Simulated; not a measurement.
**Simulated STM of V(110)-(rectangular two-atom cell)-P, hollow site**

Wanted: filled- and empty-state images of V(110)-(rectangular two-atom cell)-P, hollow site.

Program: an electronic-structure code. Level of theory: plane-wave DFT, LDA, built-in PAW, in the first sound run; inputs show where later runs differ. Results are calculated unless marked as measured.

## Step 1: Set-up

The cell holds 9 atoms: 8 V and 1 P. Cell: a = 4.271 Å, b = 3.020 Å, c = 25.625 Å, α = 90.0°, β = 90.0°, γ = 90.0°. Vacuum lies along c.

## Step 2: Relaxing the slab

The structure is relaxed first, because levels and dipoles at a surface follow the positions of the outer atoms.

Contents of input.yaml:

```yaml
crystal:
  lattice:
    - [4.2709249584, 0.0, 0.0]
    - [0.0, 3.02, 0.0]
    - [0.0, 0.0, 25.6248922313]
  atoms:
    - { symbol: V, position: [0.0, 0.0, 0.3317087121] }
    - { symbol: V, position: [0.5, 0.5, 0.3317087121] }
    - { symbol: V, position: [0.0, 0.5, 0.4150441837] }
    - { symbol: V, position: [0.5, 0.0, 0.4150441837] }
    - { symbol: V, position: [0.0, 0.0, 0.4983796553] }
    - { symbol: V, position: [0.5, 0.5, 0.4983796553] }
    - { symbol: V, position: [0.0, 0.5, 0.581715127] }
    - { symbol: V, position: [0.5, 0.0, 0.581715127] }
    - { symbol: P, position: [0.84, 0.0, 0.6682912879] }
kpoints:
  mp_grid: { grid: [7, 9, 1] }
hamiltonian:
  xc: lda
scf:
  occupations: { method: fermi_dirac, width: 0.1 }
  convergence: { dr2_threshold: 1.0e-08 }
efield:
  axis: 3
  dipole_correction: true
  ramp_position: 0.97
  ramp_width: 0.06
relax:
  f_tol: 0.015
  max_steps: 90
  constraints: [{ sites: [0, 1, 2, 3] }]
output:
  write_potential: true
  write_density: true
  volumetric_format: npy
```

Command:

```bash
dft run input.yaml --threads 2 --pin off --max-ram 3072MiB --backend cpu --events-out ev --progress --plain --runs-dir out
```

Numbers of over 12 decimals in the logs are rounded to 6 here.

The log of the run:

```text
Engine: dft, x86_64-unknown-linux-gnu
Pseudopotentials: kind: paw
Pseudopotential: V, paw, valence charge 13, recommended cutoff 420 eV (normal), V.paw
Pseudopotential: P, paw, valence charge 5, recommended cutoff 420 eV (normal), P.paw
Functional definition: SPW92
  exchange = slater_x
  correlation = pw_c
Crystal: 9 atoms, lattice volume = 330.515 Å³
Basis set: ecut = 420 eV, 6377 PW (Γ)
Bands: 66, of which v1, the nominal top of the filled ones, is band 55 counted from 1 (54 counted from 0)
Symmetry: 2 space group operations
Space group: Pm (ITA 6), of the structure as read, at distance tolerance 6.9e-5 Å
k-points: 20 of 63 (time reversal used)
Non-local potential: V, projectors of the file, l = 0: 3, l = 1: 2, l = 2: 3, l = 3: 1
Non-local potential: P, projectors of the file, l = 0: 2, l = 1: 2, l = 2: 2
PAW form: soft (Blöchl's): semilocal exchange-correlation on the pseudo side does not see the compensation charge
PAW frozen core: V, regenerated for the run's functional, and the local potential with it (the file was generated under x = pbe(κ = 0.804, μ = 0.219515), c = pbe(β = 0.066725))
PAW frozen core: P, regenerated for the run's functional, and the local potential with it (the file was generated under x = pbe(κ = 0.804, μ = 0.219515), c = pbe(β = 0.066725))
PAW one-centre angular grid: V, 590 points (default); XC on 64 Gauss nodes
PAW one-centre angular grid: P, 110 points (default); XC on 64 Gauss nodes
Initial density: superposition of atomic densities (neutral atoms: chi_scale 0, normalization atom), corrected by the library's trained network
Initial wavefunctions: pseudopotential atomic-orbital guess
Functional: x = slater, c = lda
SCF iter   1: F=—  HF=-23605.316987 eV  |F-HF|=—  |Δ(HF+E_count)|=         —  Δρ=1.11e-2  dr2=4.02e0  ethr=1.77e-3  p=-0.034 e·Å  D=-1.87e-2 V/Å  ΔV_dip=0.48 eV  dr2_dipole=8.87e-1  V_vac-E_F(+/−)=5.73/5.25 eV  ⟨swp⟩=9.7  Hψ=6522  notcnv=0  defer=1
efield: sawtooth ramp at fractional position 0.9700 (set: `efield.ramp_position`, or a place that a band, a saddle search or an elastic batch's reference lends), width 0.0600; the density the first Hamiltonian is built on has a dipole p = -0.034 e·Å; the dipole correction subtracts the counter field D = -1.87e-2 V/Å, which shifts the + side's vacuum level by +0.48 eV against the − side's; the planar-averaged density in the ramp window peaks in size at 4.3e-5 e/Å³
preconditioner: auto → LDOS  [metal: Δε(μ)=0.024 eV  Ē_g=3.041 eV  σ=0.100 eV  W_gap=0.06  n_scr=62 (ndim 8)  ℏωp=13.7 eV  f_vac=0.537  D(μ)=14.02/eV (n_scr^D=126)  β→1.0]
SCF iter   2: F=—  HF=-23605.257252 eV  |F-HF|=—  |Δ(HF+E_count)|=   5.97e-2  Δρ=3.55e-3  dr2=8.48e-2  ethr=1.77e-3  p=-0.054 e·Å  D=-2.97e-2 V/Å  ΔV_dip=0.76 eV  dr2_dipole=3.46e-5  V_vac-E_F(+/−)=5.75/4.99 eV  ⟨swp⟩=2.2  Hψ=1672  notcnv=0
SCF iter   3: F=—  HF=-23605.250440 eV  |F-HF|=—  |Δ(HF+E_count)|=   6.81e-3  Δρ=1.97e-3  dr2=1.39e-2  ethr=7.78e-5  p=-0.058 e·Å  D=-3.15e-2 V/Å  ΔV_dip=0.81 eV  dr2_dipole=4.09e-4  V_vac-E_F(+/−)=5.82/5.01 eV  ⟨swp⟩=3.3  Hψ=2765  notcnv=0
SCF iter   4: F=—  HF=-23605.247132 eV  |F-HF|=—  |Δ(HF+E_count)|=   3.31e-3  Δρ=4.16e-4  dr2=9.58e-4  ethr=1.28e-5  p=-0.059 e·Å  D=-3.21e-2 V/Å  ΔV_dip=0.82 eV  dr2_dipole=1.56e-4  V_vac-E_F(+/−)=5.82/5.00 eV  ⟨swp⟩=3.0  Hψ=2662  notcnv=0
SCF iter   5: F=—  HF=-23605.247109 eV  |F-HF|=—  |Δ(HF+E_count)|=   2.36e-5  Δρ=1.08e-4  dr2=5.10e-5  ethr=8.79e-7  p=-0.059 e·Å  D=-3.23e-2 V/Å  ΔV_dip=0.83 eV  dr2_dipole=5.58e-6  V_vac-E_F(+/−)=5.83/5.00 eV  ⟨swp⟩=2.8  Hψ=2273  notcnv=0
SCF iter   6: F=—  HF=-23605.247121 eV  |F-HF|=—  |Δ(HF+E_count)|=   1.29e-5  Δρ=4.05e-5  dr2=6.76e-6  ethr=4.68e-8  p=-0.059 e·Å  D=-3.24e-2 V/Å  ΔV_dip=0.83 eV  dr2_dipole=5.95e-8  V_vac-E_F(+/−)=5.83/5.00 eV  ⟨swp⟩=2.1  Hψ=1821  notcnv=0
SCF iter   7: F=—  HF=-23605.247082 eV  |F-HF|=—  |Δ(HF+E_count)|=   3.95e-5  Δρ=1.70e-5  dr2=9.34e-7  ethr=6.20e-9  p=-0.059 e·Å  D=-3.24e-2 V/Å  ΔV_dip=0.83 eV  dr2_dipole=8.08e-10  V_vac-E_F(+/−)=5.83/5.00 eV  ⟨swp⟩=2.6  Hψ=2304  notcnv=0
SCF iter   8: F=—  HF=-23605.247082 eV  |F-HF|=—  |Δ(HF+E_count)|=   5.14e-7  Δρ=5.96e-6  dr2=1.08e-7  ethr=8.57e-10  p=-0.059 e·Å  D=-3.24e-2 V/Å  ΔV_dip=0.83 eV  dr2_dipole=1.05e-8  V_vac-E_F(+/−)=5.83/5.00 eV  ⟨swp⟩=2.9  Hψ=2314  notcnv=0
SCF iter   9: F=—  HF=-23605.247083 eV  |F-HF|=—  |Δ(HF+E_count)|=   1.23e-7  Δρ=1.86e-6  dr2=1.30e-8  ethr=9.87e-11  p=-0.059 e·Å  D=-3.24e-2 V/Å  ΔV_dip=0.83 eV  dr2_dipole=2.08e-9  V_vac-E_F(+/−)=5.83/5.00 eV  ⟨swp⟩=2.8  Hψ=2248  notcnv=0
SCF iter  10: F=-23605.247083 eV  HF=-23605.247083 eV  |F-HF|=1.36e-9  |Δ(HF+E_count)|=   2.64e-8  Δρ=7.33e-7  dr2=3.47e-9  ethr=9.17e-12  p=-0.059 e·Å  D=-3.24e-2 V/Å  ΔV_dip=0.83 eV  dr2_dipole=4.32e-10  V_vac-E_F(+/−)=5.83/5.00 eV  ⟨swp⟩=10.2  Hψ=8758  notcnv=0
SCF 1 converged in 10 iterations: F = -23605.247083 eV  dr2 = 3.47e-9
  greatest PAW one-centre occupation: 1.000 electrons in one spin orbital (limit 2), on the V atom at site 2 (counted from 0), in its partial waves of l = 0
relax step   1: F+E_penalty+E_count = -23605.24708263 eV  Δ(F+E_penalty+E_count) = +0.000e0 eV  max|allowed force component| = 2.932e0 eV/Å  Δτ_max = 0.0000 Å  (10 SCF iters, accepted)
Initial density: handed on by an earlier stage of this run
Initial wavefunctions: those handed on with the density
iter 1 solved again at ethr=2.16e-3 eV; its pass at ethr=3.10e-3 eV (dr2=2.35e0 eV) is discarded
SCF iter   1: F=—  HF=-23605.842228 eV  |F-HF|=—  |Δ(HF+E_count)|=         —  Δρ=8.68e-3  dr2=2.67e0  ethr=2.16e-3  p=-0.059 e·Å  D=-3.24e-2 V/Å  ΔV_dip=0.83 eV  dr2_dipole=8.95e-1  V_vac-E_F(+/−)=5.85/5.02 eV  ⟨swp⟩=1.1  Hψ=4068  notcnv=0
efield: sawtooth ramp at fractional position 0.9700 (set: `efield.ramp_position`, or a place that a band, a saddle search or an elastic batch's reference lends), width 0.0600; the density the first Hamiltonian is built on has a dipole p = -0.059 e·Å; the dipole correction subtracts the counter field D = -3.24e-2 V/Å, which shifts the + side's vacuum level by +0.83 eV against the − side's; the planar-averaged density in the ramp window peaks in size at 3.5e-6 e/Å³
preconditioner: auto → LDOS  [metal: Δε(μ)=0.023 eV  Ē_g=3.066 eV  σ=0.100 eV  W_gap=0.06  n_scr=62 (ndim 8)  ℏωp=13.7 eV  f_vac=0.541  D(μ)=14.55/eV (n_scr^D=126)  β→1.0]
SCF iter   2: F=—  HF=-23605.798032 eV  |F-HF|=—  |Δ(HF+E_count)|=   4.42e-2  Δρ=3.25e-3  dr2=7.72e-2  ethr=2.16e-3  p=-0.061 e·Å  D=-3.34e-2 V/Å  ΔV_dip=0.86 eV  dr2_dipole=3.68e-4  V_vac-E_F(+/−)=5.86/5.00 eV  ⟨swp⟩=2.6  Hψ=1723  notcnv=0
[...]
SCF 3 converged in 9 iterations: F = -23606.107882 eV  dr2 = 2.09e-9
relax step   3: F+E_penalty+E_count = -23606.10788161 eV  Δ(F+E_penalty+E_count) = -3.271e-1 eV  max|allowed force component| = 1.026e0 eV/Å  Δτ_max = 0.1949 Å  (9 SCF iters, accepted)
[...]
relax step   4: F+E_penalty+E_count = -23606.33708202 eV  Δ(F+E_penalty+E_count) = -2.292e-1 eV  max|allowed force component| = 5.030e-1 eV/Å  Δτ_max = 0.1947 Å  (9 SCF iters, accepted)
[...]
relax step   5: F+E_penalty+E_count = -23606.51923928 eV  Δ(F+E_penalty+E_count) = -1.822e-1 eV  max|allowed force component| = 3.668e-1 eV/Å  Δτ_max = 0.1950 Å  (10 SCF iters, accepted)
[...]
relax step   6: F+E_penalty+E_count = -23606.65664579 eV  Δ(F+E_penalty+E_count) = -1.374e-1 eV  max|allowed force component| = 2.445e-1 eV/Å  Δτ_max = 0.1981 Å  (10 SCF iters, accepted)
[...]
relax step   7: F+E_penalty+E_count = -23606.72199587 eV  Δ(F+E_penalty+E_count) = -6.535e-2 eV  max|allowed force component| = 1.741e-1 eV/Å  Δτ_max = 0.2000 Å  (10 SCF iters, accepted)
[...]
relax step   8: F+E_penalty+E_count = -23606.73100535 eV  Δ(F+E_penalty+E_count) = -9.009e-3 eV  max|allowed force component| = 4.130e-2 eV/Å  Δτ_max = 0.1143 Å  (9 SCF iters, accepted)
[...]
relax step   9: F+E_penalty+E_count = -23606.73124309 eV  Δ(F+E_penalty+E_count) = -2.377e-4 eV  max|allowed force component| = 3.697e-2 eV/Å  Δτ_max = 0.0175 Å  (7 SCF iters, accepted)
SCF iter   1: F=—  HF=-23606.731553 eV  |F-HF|=—  |Δ(HF+E_count)|=         —  Δρ=3.20e-4  dr2=9.69e-4  ethr=1.19e-5  p=-0.036 e·Å  D=-1.96e-2 V/Å  ΔV_dip=0.50 eV  dr2_dipole=3.58e-6  V_vac-E_F(+/−)=5.56/5.05 eV  ⟨swp⟩=2.0  Hψ=2184  notcnv=0
efield: sawtooth ramp at fractional position 0.9700 (set: `efield.ramp_position`, or a place that a band, a saddle search or an elastic batch's reference lends), width 0.0600; the density the first Hamiltonian is built on has a dipole p = -0.036 e·Å; the dipole correction subtracts the counter field D = -1.96e-2 V/Å, which shifts the + side's vacuum level by +0.50 eV against the − side's; the planar-averaged density in the ramp window peaks in size at 2.8e-6 e/Å³
preconditioner: auto → LDOS  [metal: Δε(μ)=0.017 eV  Ē_g=3.247 eV  σ=0.100 eV  W_gap=0.04  n_scr=62 (ndim 8)  ℏωp=13.7 eV  f_vac=0.571  D(μ)=12.71/eV (n_scr^D=100)  β→1.0]
SCF iter   2: F=—  HF=-23606.731531 eV  |F-HF|=—  |Δ(HF+E_count)|=   2.17e-5  Δρ=2.28e-4  dr2=4.42e-4  ethr=8.89e-7  p=-0.036 e·Å  D=-1.96e-2 V/Å  ΔV_dip=0.50 eV  dr2_dipole=1.20e-6  V_vac-E_F(+/−)=5.56/5.05 eV  ⟨swp⟩=3.0  Hψ=2797  notcnv=0
SCF iter   3: F=—  HF=-23606.731425 eV  |F-HF|=—  |Δ(HF+E_count)|=   1.06e-4  Δρ=3.79e-5  dr2=8.67e-6  ethr=4.05e-7  p=-0.036 e·Å  D=-1.96e-2 V/Å  ΔV_dip=0.50 eV  dr2_dipole=7.89e-10  V_vac-E_F(+/−)=5.56/5.05 eV  ⟨swp⟩=2.3  Hψ=2221  notcnv=0
SCF iter   4: F=—  HF=-23606.731382 eV  |F-HF|=—  |Δ(HF+E_count)|=   4.30e-5  Δρ=1.14e-5  dr2=9.22e-7  ethr=7.96e-9  p=-0.036 e·Å  D=-1.96e-2 V/Å  ΔV_dip=0.50 eV  dr2_dipole=1.44e-8  V_vac-E_F(+/−)=5.56/5.05 eV  ⟨swp⟩=2.9  Hψ=2438  notcnv=0
SCF iter   5: F=—  HF=-23606.731382 eV  |F-HF|=—  |Δ(HF+E_count)|=   3.33e-7  Δρ=3.42e-6  dr2=4.46e-8  ethr=8.46e-10  p=-0.036 e·Å  D=-1.96e-2 V/Å  ΔV_dip=0.50 eV  dr2_dipole=3.93e-9  V_vac-E_F(+/−)=5.56/5.05 eV  ⟨swp⟩=2.0  Hψ=1836  notcnv=0
SCF iter   6: F=-23606.731382 eV  HF=-23606.731382 eV  |F-HF|=2.60e-9  |Δ(HF+E_count)|=   6.59e-8  Δρ=1.37e-6  dr2=9.09e-9  ethr=9.17e-12  p=-0.036 e·Å  D=-1.96e-2 V/Å  ΔV_dip=0.50 eV  dr2_dipole=8.54e-10  V_vac-E_F(+/−)=5.56/5.05 eV  ⟨swp⟩=10.8  Hψ=9834  notcnv=0
SCF 10 converged in 6 iterations: F = -23606.731382 eV  dr2 = 9.09e-9
relax step  10: F+E_penalty+E_count = -23606.73138243 eV  Δ(F+E_penalty+E_count) = -1.393e-4 eV  max|allowed force component| = 2.452e-3 eV/Å  Δτ_max = 0.0068 Å  (6 SCF iters, accepted)
NSCF: frozen V_eff on 20 k-points
the band table was solved once a step of the walk had ended and its energy, with any forces and stress, was formed, with the checks that follow a solve (6126 applications of the Hamiltonian). They found nothing against the state; the energy, forces and stress were not computed again (output.eigenvalues in the input reference)
WARN: The output density's exchange-correlation potential varies sharply where the density is thin. Do not read a vacuum level from v_tot or v_xc, or from such a field of the output density. On a cell that repeats whose density bears no net charge and no dipole along the vacuum's axis use v_es (v_loc + v_h of the components); under efield.dipole_correction with no amplitude use v_es + v_field, which holds any externa [...]
SCF converged after 6 iterations
Free energy (F): -23606.731382 eV
Harris-Foulkes:  -23606.731382 eV  (|F-HF|=2.60e-9)
Internal energy: -23606.306256 eV  (E = F + TS)
E sigma→0 (E₀):  -23606.518819 eV
Entropy (-TS):   -0.425126 eV (-47.236 meV/atom)
Fermi energy:    2.463377 eV
Dipole field:    D = -0.019599 V/Å  (p = -0.035798 e·Å, saw-weighted, corrected)
Work function:   Φ+ = 5.5566 eV   Φ− = 5.0544 eV
Levels:          The Fermi level and band energies are counted from a zero that moves with the ramp; work functions are not
--- Per-component energies (eV) ---
  E_band       = -2617.232170
  E_kinetic    = 2759.999782
  E_local      = -167779.375956  (includes V_loc(G=0)·N_el)
  E_nonlocal   = -286.282504
  E_hartree    = 82833.671479
  E_xc         = -1092.796197
  E_vxc        = -1375.921989  (∫ρ·V_xc dr)
  E_paw        = -9035.151794  (= ΣΔE_a)
  E_vpaw       = -1600.793588  (= ΣTr[D̂ρ^β])
  E_aug_tail   = 0.001969  (compensation charges beyond the density's cutoff)
  E_efield     = 0.000351  (sawtooth field / dipole correction)
  E_vefield    = -2.194975  (∫n·V_field dr)
  E_ewald      = 68990.740065
  E_core_change = 2.886550  (= ΣΔE_core)
  E_smearing   = -0.425126  (= −TS)
  E_closure    = 0.000000  (closes the sum)
  Σ components = -23606.731382   (vs F -23606.731382, Δ=0.00e0)
--- Forces (eV/Å), atoms counted from 1 ---
  atom   1  V      0.00009613    -0.00000000     0.94839186
  atom   2  V      0.00006945     0.00000000     0.95004766
  atom   3  V     -0.00113788    -0.00000000    -0.98990304
  atom   4  V     -0.00175564    -0.00000000    -0.90808100
  atom   5  V      0.00014260     0.00000000    -0.00029441
  atom   6  V      0.00245168    -0.00000000     0.00004212
  atom   7  V      0.00058696     0.00000000    -0.00029856
  atom   8  V     -0.00082954     0.00000000     0.00026460
  atom   9  P      0.00037249     0.00000000    -0.00019106
  max |Σ_I F_I| component: 2.18e-5 eV/Å
--- Band table (eV; the first three rows and the last of 20) ---
  k-point 0: bands = [... 51 lower, 2.4511, 2.7407, 2.7744, 2.8545, 2.9883, 3.3577, 3.5310, 3.7683, ... 7 higher]
  k-point 1: bands = [... 51 lower, 2.3484, 2.4417, 2.7660, 2.7744, 2.8460, 3.2178, 3.4049, 3.7817, ... 7 higher]
  k-point 2: bands = [... 51 lower, 2.0317, 2.0655, 2.3987, 2.5660, 2.7144, 3.0561, 3.2484, 3.3742, ... 7 higher]
  k-point 19: bands = [... 51 lower, 2.0417, 2.2672, 2.3783, 2.4751, 2.7593, 3.2082, 3.5716, 3.6540, ... 7 higher]
--- Relaxed structure (10 steps of the walk, 10 accepted, 0 SCFs on fresh bases) ---
  F+E_penalty+E_count = -23606.73138243 eV   max|allowed force component| = 2.452e-3 eV/Å
  atoms:
    - { symbol: V, position: [0.0, 0.0, 0.3317087121] }
    - { symbol: V, position: [0.500000, 0.5, 0.3317087121] }
    - { symbol: V, position: [0.0, 0.5, 0.415044] }
    - { symbol: V, position: [0.500000, 0.0, 0.415044] }
    - { symbol: V, position: [-0.000141313, 0, 0.489527] }
    - { symbol: V, position: [0.499809, 0.5, 0.492617] }
    - { symbol: V, position: [-0.000221277, 0.5, 0.562276] }
    - { symbol: V, position: [0.499776, 0, 0.576211] }
    - { symbol: P, position: [0.999722, 0, 0.628852] }
```

Run time: 3.1 min. Hardware: 2 threads of Intel Xeon Platinum 8488C (Sapphire Rapids), shared host; peak memory 0.76 GiB.

This run has no spin polarisation, although V can carry a moment.

Relaxation path:

```tsv
step	energy less that of the first step (eV)	largest force component (eV/Å)
1	0.0000	2.9321
2	-0.5337	2.1294
3	-0.8608	1.0263
4	-1.0900	0.5030
5	-1.2722	0.3668
6	-1.4096	0.2445
7	-1.4749	0.1741
8	-1.4839	0.0413
9	-1.4842	0.0370
10	-1.4843	0.0025
```

The run keeps the 2 symmetry operations that it works with, so distortions that break them were not tested.

The atoms that moved most (Å):

```tsv
atom	dx	dy	dz	length
P9	0.682	0.000	-1.011	1.219
V7	-0.001	0.000	-0.498	0.498
V5	-0.001	0.000	-0.227	0.227
V6	-0.001	0.000	-0.148	0.148
V8	-0.001	0.000	-0.141	0.141
```

The relaxed structure:

```cif
data_structure
_symmetry_space_group_name_H-M 'P 1'
_symmetry_Int_Tables_number 1
_cell_length_a 4.2709
_cell_length_b 3.0200
_cell_length_c 25.6249
_cell_angle_alpha 90.000
_cell_angle_beta 90.000
_cell_angle_gamma 90.000
_cell_volume 330.51
loop_
_atom_site_label
_atom_site_type_symbol
_atom_site_fract_x
_atom_site_fract_y
_atom_site_fract_z
_atom_site_occupancy
V1 V 0.00000 0.00000 0.33171 1
V2 V 0.50000 0.50000 0.33171 1
V3 V 0.00000 0.50000 0.41504 1
V4 V 0.50000 0.00000 0.41504 1
V5 V 0.99986 0.00000 0.48953 1
V6 V 0.49981 0.50000 0.49262 1
V7 V 0.99978 0.50000 0.56228 1
V8 V 0.49978 0.00000 0.57621 1
P9 P 0.99972 0.00000 0.62885 1
```

Numbers from this step:

```yaml
energy_at_zero_smearing: -23606.5188 eV
work_function_upper_face: 5.557 eV
work_function_lower_face: 5.054 eV
dipole_along_the_normal: -0.03580 e·Å
step_between_the_vacuum_levels: 0.5022 eV
```

The relaxation took 10 steps and lowered the energy by 1.5 eV; the largest force on the free atoms ends at 0.0025 eV/Å.

The work function of the upper face is 5.56 eV.

(Continued in part 2 of 3.)

[Logs are printed without paths, hosts, clocks, repeated set-up lines and the standing remarks that a program may print on its own settings, such as how far it seeks lower states.]

[Hosts, paths, dates, database ids (printed as entryN), source tags and the programs' standing remarks are cut or masked in the printed files.]
